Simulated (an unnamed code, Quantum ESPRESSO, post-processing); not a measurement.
# Thickness dependence of honeycomb AsSb, part 5 of 7

Wanted: polarisability and band edges of honeycomb AsSb, layer by layer.

Quantum ESPRESSO 7.5; plane-wave DFT, PBE, PseudoDojo norm-conserving pseudopotentials; geometry by the unnamed code with PAW datasets.

So far. Step 7 (Band structure, 1 layer: no field): Along this path the valence top lies at Γ and the conduction bottom between Γ and M. Step 13 (Electrostatic potential, 2 layers): The slope in the vacuum is 0.100 eV/Å for an applied 0.10 V/Å, as it should be.

## (14) Band structure, 2 layers: no field

n2.f0.bands.in reads:

```
&control
  prefix = 'n2.f0.bands'
  outdir = './out'
  pseudo_dir = './pseudo'
  calculation = 'bands'
  tefield = .true.
  dipfield = .true.
/
&system
  ibrav = 0
  nat = 4
  ntyp = 2
  ecutwfc = 76
  ecutrho = 304
  occupations = 'smearing'
  smearing = 'fd'
  degauss = 0.004
  edir = 3
  emaxpos = 0.97
  eopreg = 0.04
  eamp = 0.0
  nbnd = 34
/
&electrons
  conv_thr = 1e-07
  mixing_beta = 0.4
  electron_maxstep = 120
  mixing_mode = 'local-TF'
/
ATOMIC_SPECIES
  Sb  121.7600  Sb.dojo-sr-pbe-0.4.1-standard.upf
  As  74.9216  As.dojo-sr-pbe-0.4.1-standard.upf
CELL_PARAMETERS angstrom
  3.83011946532400 0.00000000000000 -0.00000000000000
  -1.91505973266200 3.31698075649986 -0.00000000000000
  -0.00000000000000 -0.00000000000000 23.34000000000000
ATOMIC_POSITIONS crystal
  Sb  0.666666666667 0.333333333333 0.351748973688
  As  0.333333333333 0.666666666667 0.416731569403
  Sb  0.333333333333 0.666666666667 0.583272352013
  As  0.666666666667 0.333333333333 0.648247104896
K_POINTS crystal_b
4
  0.0000000000 0.0000000000 0.0000000000 12
  0.5000000000 0.0000000000 0.0000000000 12
  0.3333333333 0.3333333333 0.0000000000 12
  0.0000000000 0.0000000000 0.0000000000 1
```

Run with:

```
> cp -r out/n2.f0.save out/n2.f0.bands.save
> cp out/n2.f0.xml out/n2.f0.bands.xml
> OMP_NUM_THREADS=1 mpirun -n 4 pw.x -nk 4 -in n2.f0.bands.in > n2.f0.bands.out
```

The log of the run:

```text
[banner, memory and clock lines left out]
Program PWSCF v.7.5 starts

          URL

     Presently no symmetry can be used with electric field

     Atomic positions and unit cell read from directory:
     ./out/n2.f0.bands.save/

     G-vector sticks info

     bravais-lattice index     =            0
     lattice parameter (alat)  =       7.2379  a.u.
     unit-cell volume          =    2001.0260 (a.u.)^3
     number of atoms/cell      =            4
     number of atomic types    =            2
     number of electrons       =        60.00
     number of Kohn-Sham states=           34
     kinetic-energy cutoff     =      76.0000  Ry
     charge density cutoff     =     304.0000  Ry
     Exchange-correlation= PBE
                           (   1   4   3   4   0   0   0)

     celldm(1)=   7.237877  celldm(2)=   0.000000  celldm(3)=   0.000000
     celldm(4)=   0.000000  celldm(5)=   0.000000  celldm(6)=   0.000000

     crystal axes: (cart. coord. in units of alat)
               a(1) = (   1.000000   0.000000  -0.000000 )
               a(2) = (  -0.500000   0.866025  -0.000000 )
               a(3) = (  -0.000000  -0.000000   6.093805 )

     reciprocal axes: (cart. coord. in units 2 pi/alat)
               b(1) = (  1.000000  0.577350  0.000000 )
               b(2) = (  0.000000  1.154701  0.000000 )
               b(3) = (  0.000000  0.000000  0.164101 )

     PseudoPot. # 1 for Sb read from file:
     ./pseudo/Sb.dojo-sr-pbe-0.4.1-standard.upf
     Pseudo is Norm-conserving + core correction, Zval = 15.0
     Generated using ONCVPSP code by D. R. Hamann
     Using radial grid of 1434 points,  6 beta functions with:
                l(1) =   0
                l(2) =   0
                l(3) =   1
                l(4) =   1
                l(5) =   2
                l(6) =   2

     PseudoPot. # 2 for As read from file:
     ./pseudo/As.dojo-sr-pbe-0.4.1-standard.upf
     Pseudo is Norm-conserving + core correction, Zval = 15.0
     Generated using ONCVPSP code by D. R. Hamann
     Using radial grid of 1358 points,  6 beta functions with:
                l(1) =   0
                l(2) =   0
                l(3) =   1
                l(4) =   1
                l(5) =   2
                l(6) =   2

     atomic species   valence    mass     pseudopotential
     Sb               15.00   121.76000     Sb( 1.00)
     As               15.00    74.92160     As( 1.00)

     No symmetry found

   Cartesian axes

     site n.     atom                  positions (alat units)
         1        Sb     tau(   1) = (   0.5000000   0.2886751   2.1434895  )
         2        As     tau(   2) = (  -0.0000000   0.5773503   2.5394808  )
         3        Sb     tau(   3) = (  -0.0000000   0.5773503   3.5543478  )
         4        As     tau(   4) = (   0.5000000   0.2886751   3.9502913  )

     number of k points=    37  Fermi-Dirac smearing, width (Ry)=  0.0040
                       cart. coord. in units 2pi/alat
        k(    1) = (   0.0000000   0.0000000   0.0000000), wk =   0.0540541
        k(    2) = (   0.0416667   0.0240563   0.0000000), wk =   0.0540541
        k(    3) = (   0.0833333   0.0481125   0.0000000), wk =   0.0540541
        k(    4) = (   0.1250000   0.0721688   0.0000000), wk =   0.0540541
        k(    5) = (   0.1666667   0.0962250   0.0000000), wk =   0.0540541
        k(    6) = (   0.2083333   0.1202813   0.0000000), wk =   0.0540541
        k(    7) = (   0.2500000   0.1443376   0.0000000), wk =   0.0540541
        k(    8) = (   0.2916667   0.1683938   0.0000000), wk =   0.0540541
        k(    9) = (   0.3333333   0.1924501   0.0000000), wk =   0.0540541
        k(   10) = (   0.3750000   0.2165064   0.0000000), wk =   0.0540541
        k(   11) = (   0.4166667   0.2405626   0.0000000), wk =   0.0540541
        k(   12) = (   0.4583333   0.2646189   0.0000000), wk =   0.0540541
        k(   13) = (   0.5000000   0.2886751   0.0000000), wk =   0.0540541
        k(   14) = (   0.4861111   0.3127314   0.0000000), wk =   0.0540541
        k(   15) = (   0.4722222   0.3367877   0.0000000), wk =   0.0540541
        k(   16) = (   0.4583333   0.3608439   0.0000000), wk =   0.0540541
        k(   17) = (   0.4444444   0.3849002   0.0000000), wk =   0.0540541
        k(   18) = (   0.4305556   0.4089564   0.0000000), wk =   0.0540541
        k(   19) = (   0.4166667   0.4330127   0.0000000), wk =   0.0540541
        k(   20) = (   0.4027778   0.4570690   0.0000000), wk =   0.0540541
        k(   21) = (   0.3888889   0.4811252   0.0000000), wk =   0.0540541
        k(   22) = (   0.3750000   0.5051815   0.0000000), wk =   0.0540541
        k(   23) = (   0.3611111   0.5292377   0.0000000), wk =   0.0540541
        k(   24) = (   0.3472222   0.5532940   0.0000000), wk =   0.0540541
        k(   25) = (   0.3333333   0.5773503   0.0000000), wk =   0.0540541
        k(   26) = (   0.3055556   0.5292377   0.0000000), wk =   0.0540541
        k(   27) = (   0.2777778   0.4811252   0.0000000), wk =   0.0540541
        k(   28) = (   0.2500000   0.4330127   0.0000000), wk =   0.0540541
        k(   29) = (   0.2222222   0.3849002   0.0000000), wk =   0.0540541
        k(   30) = (   0.1944444   0.3367877   0.0000000), wk =   0.0540541
        k(   31) = (   0.1666667   0.2886751   0.0000000), wk =   0.0540541
        k(   32) = (   0.1388889   0.2405626   0.0000000), wk =   0.0540541
        k(   33) = (   0.1111111   0.1924501   0.0000000), wk =   0.0540541
        k(   34) = (   0.0833333   0.1443376   0.0000000), wk =   0.0540541
        k(   35) = (   0.0555556   0.0962250   0.0000000), wk =   0.0540541
        k(   36) = (   0.0277778   0.0481125   0.0000000), wk =   0.0540541
        k(   37) = (   0.0000000   0.0000000   0.0000000), wk =   0.0540541

     Dense  grid:   178907 G-vectors     FFT dimensions: (  45,  45, 250)

     The potential is recalculated from file :
     ./out/n2.f0.bands.save/charge-density

     Adding external electric field

     Computed dipole along edir(3) :
        Dipole               -0.0690 Ry au,         -0.1754 Debye
        Dipole field         -0.0004 Ry au,

        Potential amp.        0.0367 Ry
        Total length         42.3420 bohr

     Starting wfcs are   36 randomized atomic wfcs

     Band Structure Calculation
     Davidson diagonalization with overlap

     ethr =  1.67E-10,  avg # of iterations = 45.6

     End of band structure calculation

          k = 0.0000 0.0000 0.0000 ( 22317 PWs)   bands (ev):

   -35.0195 -35.0195 -34.9938 -34.9938 -34.9828 -34.8307 -34.8307 -34.7989
   -34.7989 -34.7861 -28.4813 -28.4813 -28.4142 -28.4142 -28.3997 -28.3041
[...]
-35.0191 -35.0175 -34.9942 -34.9939 -34.9816 -34.8303 -34.8287 -34.7992
   -34.7989 -34.7849 -28.4831 -28.4642 -28.4242 -28.4173 -28.3890 -28.3060
   -28.2870 -28.2496 -28.2427 -28.2149 -10.2941 -10.0887  -8.2026  -8.0090
    -3.3376  -3.0189  -2.1273  -1.8526  -1.6364  -1.1146   2.1392   2.4439
     3.0799   3.3156

          k = 0.4306 0.4090 0.0000 ( 22434 PWs)   bands (ev):

   -35.0190 -35.0175 -34.9942 -34.9939 -34.9817 -34.8302 -34.8287 -34.7993
   -34.7990 -34.7849 -28.4822 -28.4648 -28.4240 -28.4177 -28.3889 -28.3051
   -28.2877 -28.2494 -28.2431 -28.2148 -10.2443 -10.0385  -8.2185  -8.0263
    -3.3781  -3.0983  -2.2718  -1.9528  -1.6296  -1.1113   2.1168   2.5786
     3.1809   3.4947

          k = 0.4167 0.4330 0.0000 ( 22432 PWs)   bands (ev):

   -35.0189 -35.0176 -34.9942 -34.9939 -34.9816 -34.8301 -34.8288 -34.7993
   -34.7989 -34.7849 -28.4811 -28.4656 -28.4238 -28.4181 -28.3888 -28.3040
   -28.2884 -28.2492 -28.2435 -28.2148 -10.1858  -9.9796  -8.2410  -8.0505
    -3.4489  -3.2042  -2.3734  -2.0070  -1.6258  -1.1142   2.0387   2.5651
     3.2690   3.4652

          k = 0.4028 0.4571 0.0000 ( 22426 PWs)   bands (ev):

   -35.0188 -35.0177 -34.9942 -34.9939 -34.9816 -34.8300 -34.8288 -34.7993
   -34.7989 -34.7849 -28.4800 -28.4665 -28.4235 -28.4185 -28.3888 -28.3028
   -28.2893 -28.2489 -28.2440 -28.2147 -10.1206  -9.9140  -8.2705  -8.0823
    -3.5469  -3.3253  -2.4224  -2.0170  -1.6278  -1.1264   1.9270   2.4530
     3.3302   3.5213

          k = 0.3889 0.4811 0.0000 ( 22432 PWs)   bands (ev):

   -35.0187 -35.0177 -34.9942 -34.9938 -34.9816 -34.8299 -34.8289 -34.7993
   -34.7989 -34.7849 -28.4788 -28.4674 -28.4232 -28.4190 -28.3887 -28.3016
   -28.2902 -28.2486 -28.2444 -28.2146 -10.0517  -9.8445  -8.3071  -8.1215
    -3.6563  -3.4467  -2.4243  -1.9938  -1.6377  -1.1510   1.8033   2.3180
     3.3574   3.6236

          k = 0.3750 0.5052 0.0000 ( 22456 PWs)   bands (ev):

   -35.0186 -35.0179 -34.9942 -34.9939 -34.9816 -34.8298 -34.8291 -34.7993
   -34.7989 -34.7849 -28.4776 -28.4683 -28.4229 -28.4194 -28.3886 -28.3005
   -28.2911 -28.2483 -28.2449 -28.2146  -9.9835  -9.7758  -8.3484  -8.1659
    -3.7585  -3.5545  -2.3925  -1.9510  -1.6548  -1.1901   1.6876   2.1947
     3.3992   3.6945

          k = 0.3611 0.5292 0.0000 ( 22452 PWs)   bands (ev):

   -35.0185 -35.0179 -34.9943 -34.9939 -34.9816 -34.8297 -34.8291 -34.7993
   -34.7989 -34.7849 -28.4766 -28.4691 -28.4227 -28.4198 -28.3886 -28.2995
   -28.2919 -28.2481 -28.2453 -28.2145  -9.9225  -9.7143  -8.3897  -8.2103
    -3.8395  -3.6379  -2.3420  -1.9070  -1.6707  -1.2424   1.5955   2.0994
     3.4575   3.7228

          k = 0.3472 0.5533 0.0000 ( 22484 PWs)   bands (ev):

   -35.0183 -35.0181 -34.9943 -34.9939 -34.9816 -34.8295 -34.8293 -34.7993
   -34.7990 -34.7849 -28.4759 -28.4697 -28.4225 -28.4201 -28.3885 -28.2988
   -28.2925 -28.2479 -28.2456 -28.2145  -9.8779  -9.6692  -8.4226  -8.2460
    -3.8908  -3.6902  -2.2908  -1.8853  -1.6686  -1.2978   1.5371   2.0405
     3.5229   3.7120

          k = 0.3333 0.5774 0.0000 ( 22470 PWs)   bands (ev):

   -35.0182 -35.0181 -34.9943 -34.9939 -34.9816 -34.8294 -34.8293 -34.7993
   -34.7990 -34.7848 -28.4756 -28.4699 -28.4224 -28.4202 -28.3885 -28.2985
   -28.2927 -28.2478 -28.2457 -28.2144  -9.8605  -9.6517  -8.4362  -8.2607
    -3.9083  -3.7079  -2.2662  -1.8848  -1.6583  -1.3265   1.5173   2.0209
     3.5644   3.6893

          k = 0.3056 0.5292 0.0000 ( 22460 PWs)   bands (ev):

   -35.0184 -35.0180 -34.9943 -34.9939 -34.9816 -34.8296 -34.8292 -34.7993
   -34.7989 -34.7849 -28.4765 -28.4693 -28.4226 -28.4199 -28.3886 -28.2993
   -28.2921 -28.2480 -28.2453 -28.2145  -9.9420  -9.7339  -8.3664  -8.1859
    -3.8390  -3.6383  -2.3814  -1.9309  -1.6455  -1.1966   1.5932   2.0935
     3.3912   3.7869

          k = 0.2778 0.4811 0.0000 ( 22458 PWs)   bands (ev):

   -35.0187 -35.0179 -34.9942 -34.9939 -34.9817 -34.8299 -34.8291 -34.7993
   -34.7989 -34.7849 -28.4780 -28.4684 -28.4228 -28.4192 -28.3889 -28.3009
   -28.2913 -28.2482 -28.2446 -28.2148 -10.1714  -9.9651  -8.1599  -7.9687
    -3.6414  -3.4403  -2.6202  -2.1652  -1.4499  -0.9367   1.8000   2.2834
     3.1051   3.8266

          k = 0.2500 0.4330 0.0000 ( 22442 PWs)   bands (ev):

   -35.0189 -35.0179 -34.9942 -34.9939 -34.9817 -34.8301 -34.8291 -34.7992
   -34.7989 -34.7850 -28.4795 -28.4681 -28.4228 -28.4184 -28.3895 -28.3023
   -28.2909 -28.2482 -28.2438 -28.2155 -10.4858 -10.2817  -7.8673  -7.6642
    -3.3384  -3.1388  -2.8535  -2.4190  -1.2084  -0.6462   2.0966   2.5057
     2.8712   3.6582

          k = 0.2222 0.3849 0.0000 ( 22424 PWs)   bands (ev):

   -35.0190 -35.0180 -34.9941 -34.9939 -34.9819 -34.8303 -34.8292 -34.7992
   -34.7989 -34.7851 -28.4807 -28.4684 -28.4223 -28.4176 -28.3905 -28.3035
   -28.2913 -28.2477 -28.2430 -28.2164 -10.8296 -10.6272  -7.5477  -7.3292
    -3.0658  -2.9220  -2.7488  -2.5930  -0.9907  -0.3630   2.4256   2.4837
     2.9878   3.4120

          k = 0.1944 0.3368 0.0000 ( 22402 PWs)   bands (ev):

   -35.0192 -35.0181 -34.9941 -34.9939 -34.9820 -34.8304 -34.8293 -34.7992
   -34.7989 -34.7852 -28.4815 -28.4695 -28.4215 -28.4168 -28.3918 -28.3043
   -28.2924 -28.2469 -28.2423 -28.2177 -11.1690 -10.9680  -7.2526  -7.0110
    -3.0942  -2.7163  -2.4656  -2.2686  -0.8361  -0.1177   2.3641   2.7206
     3.2424   3.2664

          k = 0.1667 0.2887 0.0000 ( 22376 PWs)   bands (ev):

   -35.0193 -35.0184 -34.9940 -34.9938 -34.9821 -34.8305 -34.8296 -34.7991
   -34.7989 -34.7854 -28.4819 -28.4713 -28.4203 -28.4162 -28.3932 -28.3047
   -28.2941 -28.2458 -28.2416 -28.2192 -11.4845 -11.2844  -7.0254  -6.7511
    -2.9764  -2.6307  -1.9733  -1.7742  -0.7651   0.0631   2.3455   2.8155
     3.2504   3.4664

          k = 0.1389 0.2406 0.0000 ( 22344 PWs)   bands (ev):

   -35.0193 -35.0186 -34.9940 -34.9938 -34.9823 -34.8305 -34.8298 -34.7990
   -34.7989 -34.7856 -28.4820 -28.4734 -28.4190 -28.4156 -28.3948 -28.3048
   -28.2962 -28.2444 -28.2410 -28.2207 -11.7639 -11.5645  -6.8876  -6.5754
    -2.6769  -2.3693  -1.4616  -1.2637  -0.7690   0.1655   2.4197   2.8208
     3.2589   3.5160

          k = 0.1111 0.1925 0.0000 ( 22308 PWs)   bands (ev):

   -35.0194 -35.0189 -34.9939 -34.9938 -34.9824 -34.8306 -34.8301 -34.7990
   -34.7989 -34.7857 -28.4819 -28.4757 -28.4176 -28.4151 -28.3964 -28.3047
   -28.2985 -28.2430 -28.2405 -28.2223 -11.9997 -11.8008  -6.8297  -6.4829
    -2.2102  -1.9351  -0.9753  -0.8373  -0.7493   0.1976   2.5639   2.8711
     3.1596   3.4387

          k = 0.0833 0.1443 0.0000 ( 22340 PWs)   bands (ev):

   -35.0195 -35.0192 -34.9939 -34.9938 -34.9827 -34.8307 -34.8304 -34.7989
   -34.7989 -34.7859 -28.4818 -28.4779 -28.4162 -28.4147 -28.3977 -28.3046
   -28.3007 -28.2417 -28.2402 -28.2237 -12.1870 -11.9884  -6.8231  -6.4501
    -1.6210  -1.3727  -0.8872  -0.5341  -0.3365   0.1846   2.7422   2.8717
     3.1137   3.2851

          k = 0.0556 0.0962 0.0000 ( 22344 PWs)   bands (ev):

   -35.0195 -35.0194 -34.9939 -34.9938 -34.9828 -34.8307 -34.8306 -34.7989
   -34.7989 -34.7861 -28.4815 -28.4797 -28.4152 -28.4144 -28.3988 -28.3043
   -28.3025 -28.2406 -28.2399 -28.2247 -12.3227 -12.1244  -6.8387  -6.4485
    -1.0876  -0.8740  -0.6679  -0.2091  -0.0109   0.1549   2.5345   2.9076
     3.1227   3.2905

          k = 0.0278 0.0481 0.0000 ( 22288 PWs)   bands (ev):

   -35.0195 -35.0195 -34.9938 -34.9938 -34.9828 -34.8307 -34.8307 -34.7988
   -34.7988 -34.7861 -28.4813 -28.4809 -28.4144 -28.4143 -28.3995 -28.3041
   -28.3037 -28.2399 -28.2397 -28.2254 -12.4048 -12.2066  -6.8557  -6.4561
    -1.0608  -0.2864  -0.0807  -0.0108   0.1336   0.1883   2.0808   2.5516
     3.2792   3.4329

          k = 0.0000 0.0000 0.0000 ( 22317 PWs)   bands (ev):

   -35.0195 -35.0195 -34.9938 -34.9938 -34.9828 -34.8307 -34.8307 -34.7989
   -34.7989 -34.7861 -28.4813 -28.4813 -28.4142 -28.4142 -28.3997 -28.3041
   -28.3041 -28.2397 -28.2397 -28.2256 -12.4323 -12.2341  -6.8626  -6.4600
    -1.0707   0.0549   0.0549   0.0679   0.2540   0.2540   1.7997   2.3037
     3.3689   3.3689

     XML data file, pseudopotentials, collected wavefunctions

```

This step gave:

* dipole along the normal: -0.03652 e·Å
* valence top, on the run's zero: 0.2540 eV
* conduction bottom, on the run's zero: 1.302 eV
* gap by band count: 1.048 eV

Band numbers count within the set of bands kept for display. The electronic bands at the labelled points (eV, zero at the highest filled level of the SCF mesh; v1 is the highest filled band, c1 the lowest empty one):

```tsv
point	v4	v3	v2	v1	c1	c2	c3	c4
Γ	-0.20	-0.19	0.00	0.00	1.55	2.05	3.11	3.11
halfway	-1.22	-1.07	-1.03	-0.20	1.27	1.72	3.54	3.79
M	-1.93	-1.89	-1.69	-1.39	1.45	1.76	2.34	3.21
halfway	-2.63	-2.26	-1.88	-1.37	1.78	2.31	3.02	3.21
K	-2.52	-2.14	-1.91	-1.58	1.26	1.77	3.31	3.44
halfway	-2.23	-2.03	-1.02	-0.19	2.09	2.56	3.00	3.21
Γ	-0.20	-0.19	0.00	0.00	1.55	2.05	3.11	3.11
```

Along this path the valence top lies at Γ and the conduction bottom between Γ and M.

## (15) Polarisability from the dipole between 0 and 0.1 V/A, 2 layers

Read from the output:

* change of slope in the vacuum: 0.09998 eV/Å
* polarisability a cell: 8.914 Å³
* sheet polarisability 4πα/A: 8.818 Å

Change of the potential energy, second field less first against z:

```tsv
z (Å)	change of the potential energy, second field less first (eV)
0.0	-0.355
0.5	-0.668
1.0	-0.618
1.5	-0.568
2.0	-0.518
2.5	-0.468
3.0	-0.418
3.5	-0.368
4.0	-0.318
4.5	-0.269
5.0	-0.220
5.5	-0.172
6.0	-0.128
6.5	-0.0914
7.0	-0.0661
7.5	-0.0541
8.0	-0.0493
8.5	-0.0482
9.0	-0.0494
9.5	-0.0507
10.0	-0.0502
10.5	-0.0451
11.0	-0.0306
11.5	-0.00813
12.0	0.0147
12.5	0.0308
13.0	0.0379
13.5	0.0405
14.0	0.0406
14.5	0.0388
15.0	0.0382
15.5	0.0412
16.0	0.0511
16.5	0.0742
17.0	0.110
17.5	0.154
18.0	0.202
18.5	0.251
19.0	0.300
19.5	0.350
20.0	0.400
20.5	0.450
21.0	0.500
21.5	0.550
22.0	0.600
22.5	0.650
23.0	0.140
```

(Continued in part 6 of 7.)

[Logs are printed without paths, hosts, clocks, repeated set-up lines and the standing remarks that a program may print on its own settings, such as how far it seeks lower states.]

[Hosts, paths, dates, database ids (printed as entryN), source tags and the programs' standing remarks are cut or masked in the printed files.]

[Maps of the electrostatic potential energy from the unnamed code leave out the sawtooth potential of an applied field or a dipole correction, so their vacuum need not be flat; planar profiles and work functions include it.]
